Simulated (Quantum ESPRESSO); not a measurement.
# ordered ZnS(1-x)Se(x) in the cubic cell: a series in the share x of Se, part 3 of 7

Wanted: a table for ordered ZnS(1-x)Se(x) in the cubic cell against the share x of Se, and what can be fitted to it.

Quantum ESPRESSO 7.5; plane-wave DFT, PBE, GBRV ultrasoft pseudopotentials.

So far. Step 2 (Variable-cell relaxation, 0):  The last row is no step: it is a fresh SCF in the final cell with a new plane-wave basis, +2 meV from the row before.

## (4) Complex bands with pwcond.x, 0

Level of this step: complex band structure by pwcond; plane-wave DFT, PBE, GBRV ultrasoft pseudopotentials (Quantum ESPRESSO).

pwcond with ikind = 0 solves for the decaying states at each energy.

File m0.cbs.in:

```
&inputcond
  outdir = './out'
  prefixl = 'm0.scf'
  band_file = 'm0.cbs'
  ikind = 0
  ewind = 4.0
  epsproj = 1e-05
  nz1 = 7
  energy0 = 4.0
  denergy = -0.1
/
3
  0.00000000 0.00000000 1.00000000
  0.50000000 0.00000000 1.00000000
  0.50000000 0.50000000 1.00000000
51
```

The run is started by

```bash
OMP_NUM_THREADS=1 mpirun -n 4 pwcond.x -in m0.cbs.in > m0.cbs.out
```

What it wrote:

```text
[banner, memory and clock lines left out]
Program PWCOND v.7.5 starts

          URL

     ./out/m0.scf.save/

     IMPORTANT: XC functional enforced from input :
     Exchange-correlation= PBE
                           (   1   4   3   4   0   0   0)
     Any further DFT definition will be discarded
     Please, verify this is what you really want

     Reading collected, re-writing distributed wavefunctions

===== INPUT FILE containing the left lead =====

     GEOMETRY:

     lattice parameter (alat)  =      10.2772  a.u.
     the volume                =    1085.4872 (a.u.)^3
     the cross section         =     105.6209 (a.u.)^2
     l of the unit cell        =       1.0000 (alat)
     number of atoms/cell      =            8
     number of atomic types    =            2

     crystal axes: (cart. coord. in units of alat)
               a(1) = (  1.0000  0.0000  0.0000 )
               a(2) = (  0.0000  1.0000  0.0000 )
               a(3) = (  0.0000  0.0000  1.0000 )

   Cartesian axes

     site n.     atom                  positions (alat units)
          1        Zn     tau(  1)=(  0.0000  0.0000  1.0000  )
          2        Zn     tau(  2)=(  0.5000  0.5000  1.0000  )
          3        Zn     tau(  3)=(  0.5000  0.0000  0.5000  )
          4        Zn     tau(  4)=(  0.0000  0.5000  0.5000  )
          5        S      tau(  5)=(  0.2500  0.2500  0.2500  )
          6        S      tau(  6)=(  0.7500  0.7500  0.2500  )
          7        S      tau(  7)=(  0.7500  0.2500  0.7500  )
          8        S      tau(  8)=(  0.2500  0.7500  0.7500  )

     nr1s                      =           45
     nr2s                      =           45
     nr3s                      =           45
     nr1sx                     =           45
     nr2sx                     =           45
     nr3sx                     =           45
     nr1                       =           48
     nr2                       =           48
     nr3                       =           48
     nr1x                      =           48
     nr2x                      =           48
     nr3x                      =           48

 _______________________________
  Radii of nonlocal spheres:

     type       ibeta     ang. mom.          radius (alat units)
       Zn         1         0                    0.1771
       Zn         2         0                    0.1771
       Zn         3         1                    0.1771
       Zn         4         1                    0.1771
       Zn         5         2                    0.1771
       Zn         6         2                    0.1771
       S          1         0                    0.1467
       S          2         0                    0.1467
       S          3         1                    0.1467
       S          4         1                    0.1467
       S          5         2                    0.1467
       S          6         2                    0.1467
----- General information -----

----- Complex band structure calculation -----

     nrx                       =           45
     nry                       =           45
     nz1                       =            7

     energy0               =         4.0E+00
     denergy               =        -1.0E-01
     nenergy               =         51
     ecut2d                =         4.0E+01
     ewind                 =         4.0E+00
     epsproj               =         1.0E-05

     number of k_|| points=    3
                       cryst. coord.
        k(    1) = (   0.0000000   0.0000000), wk =   0.3333333
        k(    2) = (   0.5000000   0.0000000), wk =   0.3333333
        k(    3) = (   0.5000000   0.5000000), wk =   0.3333333
----- Information about left lead -----

     nocros                   =           36
     noins                    =          108
     norb                     =          180
     norbf                    =          180
     nrz                      =           45

      iorb      type   ibeta   ang. mom.   m       position (alat)
        1        1       1        0        1   taunew(   1)=(  0.0000  0.0000  0.0000)
        2        1       2        0        1   taunew(   2)=(  0.0000  0.0000  0.0000)
        3        1       3        1        1   taunew(   3)=(  0.0000  0.0000  0.0000)
        4        1       3        1        2   taunew(   4)=(  0.0000  0.0000  0.0000)
        5        1       3        1        3   taunew(   5)=(  0.0000  0.0000  0.0000)
        6        1       4        1        1   taunew(   6)=(  0.0000  0.0000  0.0000)
        7        1       4        1        2   taunew(   7)=(  0.0000  0.0000  0.0000)
        8        1       4        1        3   taunew(   8)=(  0.0000  0.0000  0.0000)
        9        1       5        2        1   taunew(   9)=(  0.0000  0.0000  0.0000)
       10        1       5        2        2   taunew(  10)=(  0.0000  0.0000  0.0000)
       11        1       5        2        3   taunew(  11)=(  0.0000  0.0000  0.0000)
       12        1       5        2        4   taunew(  12)=(  0.0000  0.0000  0.0000)
       13        1       5        2        5   taunew(  13)=(  0.0000  0.0000  0.0000)
       14        1       6        2        1   taunew(  14)=(  0.0000  0.0000  0.0000)
       15        1       6        2        2   taunew(  15)=(  0.0000  0.0000  0.0000)
       16        1       6        2        3   taunew(  16)=(  0.0000  0.0000  0.0000)
       17        1       6        2        4   taunew(  17)=(  0.0000  0.0000  0.0000)
       18        1       6        2        5   taunew(  18)=(  0.0000  0.0000  0.0000)
       19        1       1        0        1   taunew(  19)=(  0.5000  0.5000  0.0000)
       20        1       2        0        1   taunew(  20)=(  0.5000  0.5000  0.0000)
       21        1       3        1        1   taunew(  21)=(  0.5000  0.5000  0.0000)
       22        1       3        1        2   taunew(  22)=(  0.5000  0.5000  0.0000)
       23        1       3        1        3   taunew(  23)=(  0.5000  0.5000  0.0000)
       24        1       4        1        1   taunew(  24)=(  0.5000  0.5000  0.0000)
       25        1       4        1        2   taunew(  25)=(  0.5000  0.5000  0.0000)
       26        1       4        1        3   taunew(  26)=(  0.5000  0.5000  0.0000)
       27        1       5        2        1   taunew(  27)=(  0.5000  0.5000  0.0000)
       28        1       5        2        2   taunew(  28)=(  0.5000  0.5000  0.0000)
       29        1       5        2        3   taunew(  29)=(  0.5000  0.5000  0.0000)
       30        1       5        2        4   taunew(  30)=(  0.5000  0.5000  0.0000)
       31        1       5        2        5   taunew(  31)=(  0.5000  0.5000  0.0000)
[...]
-0.4141433  -0.0000000   3.9000000
  -0.4211285  -0.0000000   3.9000000
  -0.4291215   0.0000000   3.9000000
  -0.4291215   0.0000000   3.9000000
  -0.4291215   0.0000000   3.9000000
  -0.4291215   0.0000000   3.9000000
  -0.4291215   0.0000000   3.9000000
  -0.4291215   0.0000000   3.9000000
  -0.4291215   0.0000000   3.9000000
  -0.4291215   0.0000000   3.9000000
  -0.4291215   0.0000000   3.9000000
  -0.4291215   0.0000000   3.9000000
  -0.4291215   0.0000000   3.9000000
  -0.4291215   0.0000000   3.9000000
  -0.4291215   0.0000000   3.9000000
  -0.4291215   0.0000000   3.9000000
  -0.4291215   0.0000000   3.9000000
  -0.4291215   0.0000000   3.9000000
  -0.4291215   0.0000000   3.9000000
  -0.4291215   0.0000000   3.9000000
  -0.4291215   0.0000000   3.9000000
  -0.4291215   0.0000000   3.9000000
  -0.4291215   0.0000000   3.9000000
  -0.4291215   0.0000000   3.9000000
  -0.4291215   0.0000000   3.9000000
  -0.4291215   0.0000000   3.9000000
  -0.4291215   0.0000000   3.9000000
  -0.4291215   0.0000000   3.9000000
  -0.4291215   0.0000000   3.9000000
  -0.4291215   0.0000000   3.9000000
  -0.4291215   0.0000000   3.9000000
  -0.4291215   0.0000000   3.9000000
  -0.4291215   0.0000000   3.9000000
  -0.4291215   0.0000000   3.9000000
  -0.4291215   0.0000000   3.9000000
  -0.4291215   0.0000000   3.9000000
  -0.4291215   0.0000000   3.9000000
  -0.4291215   0.0000000   3.9000000
  -0.4291215   0.0000000   3.9000000
  -0.4291215   0.0000000   3.9000000
  -0.4291215   0.0000000   3.9000000
  -0.4291215   0.0000000   3.9000000
  -0.4291215   0.0000000   3.9000000
  -0.4291215   0.0000000   3.9000000
  -0.4291215   0.0000000   3.9000000
  -0.4291215   0.0000000   3.9000000
  -0.4291215   0.0000000   3.9000000
  -0.4291215   0.0000000   3.9000000
  -0.4291215  -0.0000000   3.9000000
[... further energies and points left out ...]
---  E-Ef =   -0.9000000  k =    0.5000000   0.5000000
---  ie =         50  ik =          3
 Nchannels of the left tip =           37
 Right moving states:
   k1(2pi/a)   k2(2pi/a)   E-Ef (eV)
   0.0177917  -0.0000000  -0.9000000
   0.0279907  -0.0000000  -0.9000000
   0.0393301  -0.0000000  -0.9000000
  -0.0451776   0.0000000  -0.9000000
   0.0455655  -0.0000000  -0.9000000
   0.0481038   0.0000000  -0.9000000
   0.0481038   0.0000000  -0.9000000
   0.0481038   0.0000000  -0.9000000
   0.0481038   0.0000000  -0.9000000
   0.0481038   0.0000000  -0.9000000
   0.0481038   0.0000000  -0.9000000
   0.0481038   0.0000000  -0.9000000
   0.0481038   0.0000000  -0.9000000
   0.0481038   0.0000000  -0.9000000
   0.0481038   0.0000000  -0.9000000
   0.0481038   0.0000000  -0.9000000
   0.0481038   0.0000000  -0.9000000
   0.0481038   0.0000000  -0.9000000
   0.0481038   0.0000000  -0.9000000
   0.0481038   0.0000000  -0.9000000
   0.0481038   0.0000000  -0.9000000
   0.0481038   0.0000000  -0.9000000
   0.0481038   0.0000000  -0.9000000
   0.0481038   0.0000000  -0.9000000
   0.0481038   0.0000000  -0.9000000
   0.0481038   0.0000000  -0.9000000
   0.0481038   0.0000000  -0.9000000
   0.0481038   0.0000000  -0.9000000
   0.0481038   0.0000000  -0.9000000
   0.0481038   0.0000000  -0.9000000
   0.0481038   0.0000000  -0.9000000
  -0.1059728   0.0000000  -0.9000000
  -0.2668031   0.0000000  -0.9000000
   0.4361685   0.0000000  -0.9000000
   0.4362148  -0.0000000  -0.9000000
   0.4362533   0.0000000  -0.9000000
   0.4362958  -0.0000000  -0.9000000
 Left moving states:
   k1(2pi/a)   k2(2pi/a)   E-Ef (eV)
  -0.0177917  -0.0000000  -0.9000000
  -0.0279907  -0.0000000  -0.9000000
  -0.0393301  -0.0000000  -0.9000000
   0.0451776   0.0000000  -0.9000000
  -0.0455655  -0.0000000  -0.9000000
  -0.0481038  -0.0000000  -0.9000000
  -0.0481038  -0.0000000  -0.9000000
  -0.0481038   0.0000000  -0.9000000
  -0.0481038   0.0000000  -0.9000000
  -0.0481038   0.0000000  -0.9000000
  -0.0481038   0.0000000  -0.9000000
  -0.0481038   0.0000000  -0.9000000
  -0.0481038   0.0000000  -0.9000000
  -0.0481038   0.0000000  -0.9000000
  -0.0481038   0.0000000  -0.9000000
  -0.0481038   0.0000000  -0.9000000
  -0.0481038   0.0000000  -0.9000000
  -0.0481038   0.0000000  -0.9000000
  -0.0481038   0.0000000  -0.9000000
  -0.0481038   0.0000000  -0.9000000
  -0.0481038   0.0000000  -0.9000000
  -0.0481038   0.0000000  -0.9000000
  -0.0481038   0.0000000  -0.9000000
  -0.0481038   0.0000000  -0.9000000
  -0.0481038   0.0000000  -0.9000000
  -0.0481038   0.0000000  -0.9000000
  -0.0481038   0.0000000  -0.9000000
  -0.0481038   0.0000000  -0.9000000
  -0.0481038   0.0000000  -0.9000000
  -0.0481038   0.0000000  -0.9000000
  -0.0481038   0.0000000  -0.9000000
   0.1059728   0.0000000  -0.9000000
   0.2668031  -0.0000000  -0.9000000
  -0.4361685  -0.0000000  -0.9000000
  -0.4362148  -0.0000000  -0.9000000
  -0.4362533  -0.0000000  -0.9000000
  -0.4362958   0.0000000  -0.9000000

---  E-Ef =   -1.0000000  k =    0.5000000   0.5000000
---  ie =         51  ik =          3
 Nchannels of the left tip =           37
 Right moving states:
   k1(2pi/a)   k2(2pi/a)   E-Ef (eV)
   0.0080818   0.0000000  -1.0000000
   0.0183802  -0.0000000  -1.0000000
   0.0298264   0.0000000  -1.0000000
   0.0361229  -0.0000000  -1.0000000
   0.0386807  -0.0000000  -1.0000000
   0.0386807  -0.0000000  -1.0000000
   0.0386807  -0.0000000  -1.0000000
   0.0386807   0.0000000  -1.0000000
   0.0386807   0.0000000  -1.0000000
   0.0386807   0.0000000  -1.0000000
   0.0386807   0.0000000  -1.0000000
   0.0386807   0.0000000  -1.0000000
   0.0386807   0.0000000  -1.0000000
   0.0386807   0.0000000  -1.0000000
   0.0386807   0.0000000  -1.0000000
   0.0386807   0.0000000  -1.0000000
   0.0386807   0.0000000  -1.0000000
   0.0386807   0.0000000  -1.0000000
   0.0386807   0.0000000  -1.0000000
   0.0386807   0.0000000  -1.0000000
   0.0386807   0.0000000  -1.0000000
   0.0386807   0.0000000  -1.0000000
   0.0386807   0.0000000  -1.0000000
   0.0386807   0.0000000  -1.0000000
   0.0386807   0.0000000  -1.0000000
   0.0386807   0.0000000  -1.0000000
   0.0386807   0.0000000  -1.0000000
   0.0386807   0.0000000  -1.0000000
   0.0386807   0.0000000  -1.0000000
   0.0386807   0.0000000  -1.0000000
  -0.0555398   0.0000000  -1.0000000
  -0.1170420   0.0000000  -1.0000000
  -0.2803874   0.0000000  -1.0000000
   0.3932341  -0.0000000  -1.0000000
   0.3932646  -0.0000000  -1.0000000
   0.3933154   0.0000000  -1.0000000
   0.3933154   0.0000000  -1.0000000
 Left moving states:
   k1(2pi/a)   k2(2pi/a)   E-Ef (eV)
  -0.0080818  -0.0000000  -1.0000000
  -0.0183802   0.0000000  -1.0000000
  -0.0298264  -0.0000000  -1.0000000
  -0.0361229  -0.0000000  -1.0000000
  -0.0386807   0.0000000  -1.0000000
  -0.0386807   0.0000000  -1.0000000
  -0.0386807   0.0000000  -1.0000000
  -0.0386807   0.0000000  -1.0000000
  -0.0386807   0.0000000  -1.0000000
  -0.0386807   0.0000000  -1.0000000
  -0.0386807   0.0000000  -1.0000000
  -0.0386807   0.0000000  -1.0000000
  -0.0386807   0.0000000  -1.0000000
  -0.0386807   0.0000000  -1.0000000
  -0.0386807   0.0000000  -1.0000000
  -0.0386807   0.0000000  -1.0000000
  -0.0386807   0.0000000  -1.0000000
  -0.0386807   0.0000000  -1.0000000
  -0.0386807   0.0000000  -1.0000000
  -0.0386807   0.0000000  -1.0000000
  -0.0386807   0.0000000  -1.0000000
  -0.0386807   0.0000000  -1.0000000
  -0.0386807   0.0000000  -1.0000000
  -0.0386807   0.0000000  -1.0000000
  -0.0386807   0.0000000  -1.0000000
  -0.0386807   0.0000000  -1.0000000
  -0.0386807   0.0000000  -1.0000000
  -0.0386807   0.0000000  -1.0000000
  -0.0386807   0.0000000  -1.0000000
  -0.0386807   0.0000000  -1.0000000
   0.0555398   0.0000000  -1.0000000
   0.1170420   0.0000000  -1.0000000
   0.2803874  -0.0000000  -1.0000000
  -0.3932341  -0.0000000  -1.0000000
  -0.3932646  -0.0000000  -1.0000000
  -0.3933154   0.0000000  -1.0000000
  -0.3933154   0.0000000  -1.0000000

Note: The following floating-point exceptions are signalling: IEEE_INVALID_FLAG IEEE_UNDERFLOW_FLAG
Note: The following floating-point exceptions are signalling: IEEE_INVALID_FLAG IEEE_UNDERFLOW_FLAG
Note: The following floating-point exceptions are signalling: IEEE_INVALID_FLAG IEEE_UNDERFLOW_FLAG
Note: The following floating-point exceptions are signalling: IEEE_INVALID_FLAG IEEE_UNDERFLOW_FLAG
```

Elapsed: 25 min, on 4 MPI ranks of Arm Neoverse V1, shared host; peak memory 0.65 GiB; 1.7 h of CPU time.

The run finished, but its numbers are not taken as the system's. The fault: open channels inside the gap, a failure of the reduced basis.

(Continued in part 4 of 7.)

[Logs are printed without paths, hosts, clocks, repeated set-up lines and the standing remarks that a program may print on its own settings, such as how far it seeks lower states.]

[Hosts, paths, dates, database ids (printed as entryN), source tags and the programs' standing remarks are cut or masked in the printed files.]

[Maps of the electrostatic potential energy from the unnamed code leave out the sawtooth potential of an applied field or a dipole correction, so their vacuum need not be flat; planar profiles and work functions include it.]
